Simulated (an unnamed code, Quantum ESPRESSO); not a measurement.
# ZnS (F-43m): Raman and infrared activity

Aim: Raman and infrared lines of ZnS (F-43m).

Method: DFT LDA, scalar-relativistic, plane waves, PseudoDojo norm-conserving pseudopotentials, in Quantum ESPRESSO 8.0 development, patched.

The database entry behind the starting cell differs from later determinations by our own check (about 0.1 % short), so it need not match the best structure at ambient conditions.

## 1. Starting point

It takes space group F-43m (No. 216, cubic). Conventional cell: a = 5.404 Å, b = 5.404 Å, c = 5.404 Å, α = 90.00°, β = 90.00°, γ = 90.00°. Zn has 4 S at 2.34 Å nearest. S has 4 Zn at 2.34 Å nearest. Farther neighbours and most contacts between anions are not listed.

Structure file:

```cif
data_structure
_symmetry_space_group_name_H-M 'P 1'
_symmetry_Int_Tables_number 1
_cell_length_a 3.8212
_cell_length_b 3.8212
_cell_length_c 3.8212
_cell_angle_alpha 60.000
_cell_angle_beta 60.000
_cell_angle_gamma 60.000
_cell_volume 39.45
loop_
_atom_site_label
_atom_site_type_symbol
_atom_site_fract_x
_atom_site_fract_y
_atom_site_fract_z
_atom_site_occupancy
Zn1 Zn 0.25000 0.25000 0.25000 1
S2 S 0.00000 0.00000 0.00000 1
```

## 2. A first look

Before anything dear is run, a loose run with smearing shows whether this is a metal and how far the cell is from rest.

probe.in reads:

```
&control
   calculation = 'scf'
   prefix = 'x'
   outdir = './tmp'
   pseudo_dir = './pseudo'
   tprnfor = .true.
   tstress = .true.
   verbosity = 'high'
/
&system
   ibrav = 2
   celldm(1) = 10.21207998
   nat = 2
   ntyp = 2
   ecutwfc = 84.0
   occupations = 'smearing'
   smearing = 'gaussian'
   degauss = 0.01
/
&electrons
   conv_thr = 1.0d-07
   mixing_beta = 0.7
   electron_maxstep = 100
/
ATOMIC_SPECIES
 Zn     65.3800  Zn.upf
 S      32.0600  S.upf
ATOMIC_POSITIONS crystal
 Zn     0.250000000   0.250000000   0.250000000
 S      0.000000000   0.000000000   0.000000000
K_POINTS automatic
 6 6 6 0 0 0
```

On the command line:

```console
> OMP_NUM_THREADS=1 mpirun -n 4 pw.x -nk 4 -in probe.in > probe.out
```

Log:

```text
[banners, grids, parts of the stress and lines that vanish by symmetry left out]
Program PWSCF v.8.0dev
     WARNING: in Zn.upf r*V + 2Z of the local potential grows by 2.5E-04 Ry bohr beyond 6 bohr.
     This is noise, and it is removed from  9.08 to  12.95 bohr, as mend_local_tail asks.
[...]
kinetic-energy cutoff     =      84.0000  Ry
     charge density cutoff     =     336.0000  Ry
     scf convergence threshold =      1.0E-07
[...]
Exchange-correlation= SLA-PW-NOGX-NOGC
                           (   1   4   0   0   0   0   0)
[...]
24 Sym. Ops. (no inversion) found
[...]
(     0          1          0      )
                  (     0          0          1      )
[...]
(  0.0000000  1.0000000  0.0000000 )
                  (  0.0000000  0.0000000  1.0000000 )
[...]
(  0.0000000  1.0000000  0.0000000 )
[...]
(    -1          0          1      )
                  (    -1          0          0      )
[...]
(  0.0000000  0.0000000  1.0000000 )
                  (  0.0000000 -1.0000000  0.0000000 )
[...]
number of k points=    16  Gaussian smearing, width (Ry)=  0.0100
[...]
End of self-consistent calculation
[...]
the Fermi energy is     8.2184 ev
!    total energy              =    -440.07894004 Ry
[...]
convergence has been achieved in   7 iterations
[...]
atom    1 type  1   force =     0.00000000    0.00000000    0.00000000
     atom    2 type  2   force =     0.00000000    0.00000000   -0.00000000
[...]
Total force =     0.000000     Total SCF correction =     0.000000
[...]
total   stress  (Ry/bohr**3)                   (kbar)     P=      -45.64
[...]
XML data file, charge density, pseudopotentials, collected wavefunctions

   JOB DONE.
```

Elapsed: 12 s, on 4 MPI ranks of Intel Xeon at 2.50GHz (Skylake/Cascade Lake), shared host; 44 s of CPU time.

Read from the output:

```
volume per atom   : 19.73 Å³
pressure          : -4.564 GPa
gap on the k-mesh : 1.857 eV
```

A gap of 1.9 eV opens on this mesh, so the crystal is taken as an insulator; the start stands at -4.6 GPa.

## 3. Relaxing the cell and atoms

The relaxation runs at a cutoff a fifth above that of the response, since stress converges more slowly with the basis than frequencies do. Forces and stress are brought to rest with tight thresholds.

relax.in reads:

```
&control
   calculation = 'vc-relax'
   prefix = 'x'
   outdir = './tmp'
   pseudo_dir = './pseudo'
   tprnfor = .true.
   tstress = .true.
   forc_conv_thr = 2.0d-05
   etot_conv_thr = 1.0d-07
   nstep = 40
/
&system
   ibrav = 2
   celldm(1) = 10.21207998
   nat = 2
   ntyp = 2
   ecutwfc = 101
   occupations = 'fixed'
   nbnd = 15
/
&electrons
   conv_thr = 1.0d-11
   mixing_beta = 0.7
   electron_maxstep = 100
/
&ions
/
&cell
   press_conv_thr = 0.2
/
ATOMIC_SPECIES
 Zn     65.3800  Zn.upf
 S      32.0600  S.upf
ATOMIC_POSITIONS crystal
 Zn     0.250000000   0.250000000   0.250000000
 S      0.000000000   0.000000000   0.000000000
K_POINTS automatic
 8 8 8 0 0 0
```

On the command line:

```console
> OMP_NUM_THREADS=1 mpirun -n 4 pw.x -nk 4 -in relax.in > relax.out
```

Log:

```text
[banners, grids, parts of the stress and lines that vanish by symmetry left out]
[banner, memory and clock lines left out]
Program PWSCF v.8.0dev

[...]
kinetic-energy cutoff     =     101.0000  Ry
     charge density cutoff     =     404.0000  Ry
     scf convergence threshold =      1.0E-11
[...]
energy convergence thresh.=      1.0E-07
     force convergence thresh. =      2.0E-05
     press convergence thresh. =      2.0E-01
     Exchange-correlation= SLA-PW-NOGX-NOGC
                           (   1   4   0   0   0   0   0)
[...]
24 Sym. Ops. (no inversion) found
[...]
number of k points=    29
[...]
End of self-consistent calculation
[...]
highest occupied, lowest unoccupied level (ev):     7.0305    8.8888
!    total energy              =    -440.07920735 Ry
[...]
convergence has been achieved in   9 iterations
[...]
atom    1 type  1   force =     0.00000000    0.00000000    0.00000000
     atom    2 type  2   force =     0.00000000    0.00000000    0.00000000
     Total force =     0.000000     Total SCF correction =     0.000000
[...]
total   stress  (Ry/bohr**3)                   (kbar)     P=      -46.19
[...]
number of bfgs steps    =   0
[...]
CELL_PARAMETERS (alat= 10.21207998)
[...]
ATOMIC_POSITIONS (crystal)
Zn               0.2500000000        0.2500000000        0.2500000000
S                0.0000000000        0.0000000000        0.0000000000
[...]
New effective cutoffs (rho, wfc):  410.34  102.60
[...]
End of self-consistent calculation
[...]
highest occupied, lowest unoccupied level (ev):     7.3783    9.3405
!    total energy              =    -440.08082362 Ry
[...]
convergence has been achieved in   8 iterations
[...]
atom    1 type  1   force =     0.00000000    0.00000000    0.00000000
     atom    2 type  2   force =    -0.00000000    0.00000000   -0.00000000
     Total force =     0.000000     Total SCF correction =     0.000000
[...]
total   stress  (Ry/bohr**3)                   (kbar)     P=      -29.87
[...]
number of bfgs steps    =   1
[...]
CELL_PARAMETERS (alat= 10.21207998)
[...]
ATOMIC_POSITIONS (crystal)
Zn               0.2500000000        0.2500000000        0.2500000000
S               -0.0000000000       -0.0000000000        0.0000000000
[...]
New effective cutoffs (rho, wfc):  420.25  105.08
[...]
End of self-consistent calculation
[...]
highest occupied, lowest unoccupied level (ev):     7.9233   10.0452
!    total energy              =    -440.08182763 Ry
[...]
convergence has been achieved in   9 iterations
[...]
atom    1 type  1   force =    -0.00000000    0.00000000   -0.00000000
     atom    2 type  2   force =    -0.00000000    0.00000000    0.00000000
     Total force =     0.000000     Total SCF correction =     0.000000
[...]
total   stress  (Ry/bohr**3)                   (kbar)     P=       -1.47
[...]
number of bfgs steps    =   2
[...]
CELL_PARAMETERS (alat= 10.21207998)
[...]
ATOMIC_POSITIONS (crystal)
[...]
New effective cutoffs (rho, wfc):  420.76  105.21
[...]
End of self-consistent calculation
[...]
highest occupied, lowest unoccupied level (ev):     7.9516   10.0817
!    total energy              =    -440.08182976 Ry
[...]
convergence has been achieved in   7 iterations
[...]
atom    1 type  1   force =     0.00000000    0.00000000   -0.00000000
     atom    2 type  2   force =    -0.00000000    0.00000000   -0.00000000
     Total force =     0.000000     Total SCF correction =     0.000000
[...]
total   stress  (Ry/bohr**3)                   (kbar)     P=        0.10
[...]
number of bfgs steps    =   3
[...]
CELL_PARAMETERS (alat= 10.21207998)
[...]
ATOMIC_POSITIONS (crystal)
[...]
New effective cutoffs (rho, wfc):  420.73  105.20
[...]
End of self-consistent calculation
[...]
highest occupied, lowest unoccupied level (ev):     7.9498   10.0794
!    total energy              =    -440.08182977 Ry
[...]
convergence has been achieved in   5 iterations
[...]
atom    1 type  1   force =    -0.00000000   -0.00000000    0.00000000
     atom    2 type  2   force =     0.00000000    0.00000000   -0.00000000
     Total force =     0.000000     Total SCF correction =     0.000000
[...]
total   stress  (Ry/bohr**3)                   (kbar)     P=       -0.00
[...]
bfgs converged in   5 scf cycles and   4 bfgs steps
[...]
End of BFGS Geometry Optimization
     Final enthalpy           =    -440.0818297688 Ry
     File ./tmp/x.bfgs deleted, as requested
[...]
CELL_PARAMETERS (alat= 10.21207998)
[...]
ATOMIC_POSITIONS (crystal)
Zn               0.2500000000        0.2500000000        0.2500000000
S               -0.0000000000       -0.0000000000        0.0000000000
[...]
Final scf calculation at the relaxed structure.
[...]
kinetic-energy cutoff     =     101.0000  Ry
     charge density cutoff     =     404.0000  Ry
     scf convergence threshold =      1.0E-13
[...]
press convergence thresh. =      2.0E-01
     Exchange-correlation= SLA-PW-NOGX-NOGC
                           (   1   4   0   0   0   0   0)
[...]
24 Sym. Ops. (no inversion) found
[...]
number of k points=    29
[...]
End of self-consistent calculation
[...]
highest occupied, lowest unoccupied level (ev):     7.9498   10.0794
!    total energy              =    -440.08182795 Ry
[...]
convergence has been achieved in  13 iterations
[...]
atom    1 type  1   force =     0.00000000    0.00000000    0.00000000
     atom    2 type  2   force =    -0.00000000   -0.00000000   -0.00000000
     Total force =     0.000000     Total SCF correction =     0.000000
[...]
total   stress  (Ry/bohr**3)                   (kbar)     P=        0.01
[...]
XML data file, charge density, pseudopotentials, collected wavefunctions
```

Wall time 2.1 min (4 MPI ranks); 8 min of CPU time.

Relaxation path:

| step | energy less that of the first step (eV) | largest force (eV/Å) | pressure (GPa) | volume (Å³) |
| --- | --- | --- | --- | --- |
| 1 | 0.0000 | 0.0000 | -4.62 | 39.45 |
| 2 | -0.0220 | 0.0000 | -2.99 | 38.53 |
| 3 | -0.0357 | 0.0000 | -0.15 | 37.18 |
| 4 | -0.0357 | 0.0000 | 0.01 | 37.11 |
| 5 | -0.0357 | 0.0000 | 0.00 | 37.11 |
| 6 | -0.0357 | 0.0000 | 0.00 | 37.11 |

| conventional cell, symmetrised | before | after | change |
| --- | --- | --- | --- |
| a (Å) | 5.404 | 5.295 | -2.0 % |
| b (Å) | 5.404 | 5.295 | -2.0 % |
| c (Å) | 5.404 | 5.295 | -2.0 % |
| volume (Å³/atom) | 19.73 | 18.56 | -5.9 % |

Final coordinates:

```cif
data_structure
_symmetry_space_group_name_H-M 'P 1'
_symmetry_Int_Tables_number 1
_cell_length_a 3.7441
_cell_length_b 3.7441
_cell_length_c 3.7441
_cell_angle_alpha 60.000
_cell_angle_beta 60.000
_cell_angle_gamma 60.000
_cell_volume 37.11
loop_
_atom_site_label
_atom_site_type_symbol
_atom_site_fract_x
_atom_site_fract_y
_atom_site_fract_z
_atom_site_occupancy
Zn1 Zn 0.25000 0.25000 0.25000 1
S2 S 0.00000 0.00000 0.00000 1
```

The last row of the table of steps is pw.x's closing run on a basis chosen anew for the final cell, so its energy can jump.

Numbers from this step:

| Property | Result |
| --- | --- |
| volume per atom | 18.56 Å³ |
| pressure | 0.001 GPa |
| gap on the k-mesh | 2.130 eV |

The volume changes by -5.9 % from the cell with which this run began.

## 4. Self-consistent run for the response

Perturbation theory inherits every error of the wavefunctions, so the threshold is set near the limit of the arithmetic. With a gap, occupations are fixed, which also allows the response to an electric field.

scf.in reads:

```
&control
   calculation = 'scf'
   prefix = 'x'
   outdir = './tmp'
   pseudo_dir = './pseudo'
   tprnfor = .true.
   tstress = .true.
/
&system
   ibrav = 2
   celldm(1) = 10.00599032
   nat = 2
   ntyp = 2
   ecutwfc = 84.0
   occupations = 'fixed'
   nbnd = 15
/
&electrons
   conv_thr = 1.0d-12
   mixing_beta = 0.7
   electron_maxstep = 100
/
ATOMIC_SPECIES
 Zn     65.3800  Zn.upf
 S      32.0600  S.upf
ATOMIC_POSITIONS crystal
 Zn     0.250000000   0.250000000   0.250000000
 S      0.000000000   0.000000000   0.000000000
K_POINTS automatic
 8 8 8 0 0 0
```

On the command line:

```console
> OMP_NUM_THREADS=1 mpirun -n 4 pw.x -nk 4 -in scf.in > scf.out
```

Log:

```text
[banners, grids, parts of the stress and lines that vanish by symmetry left out]
[banner, memory and clock lines left out]
Program PWSCF v.8.0dev

[...]
kinetic-energy cutoff     =      84.0000  Ry
     charge density cutoff     =     336.0000  Ry
     scf convergence threshold =      1.0E-12
[...]
Exchange-correlation= SLA-PW-NOGX-NOGC
                           (   1   4   0   0   0   0   0)
[...]
24 Sym. Ops. (no inversion) found
[...]
number of k points=    29
[...]
End of self-consistent calculation
[...]
highest occupied, lowest unoccupied level (ev):     7.9498   10.0795
!    total energy              =    -440.08181367 Ry
[...]
convergence has been achieved in  10 iterations
[...]
atom    1 type  1   force =    -0.00000000    0.00000000   -0.00000000
     atom    2 type  2   force =     0.00000000    0.00000000    0.00000000
     Total force =     0.000000     Total SCF correction =     0.000000
[...]
total   stress  (Ry/bohr**3)                   (kbar)     P=        0.00
[...]
XML data file, charge density, pseudopotentials, collected wavefunctions
```

Run time: 26 s. Hardware: 4 MPI ranks; 94 s of CPU time.

Numbers from this step:

```yaml
pressure: 0 GPa
```

The cell stands at 0 GPa, close enough for phonons.

[end of part 1 of 3]

[Host names and launcher messages were left out of these logs when they were recorded.]

[Logs are printed without paths, hosts, clocks, repeated set-up lines and the standing remarks that a program may print on its own settings, such as how far it seeks lower states.]

[Hosts, paths, dates, database ids (printed as entryN), source tags and the programs' standing remarks are cut or masked in the printed files.]
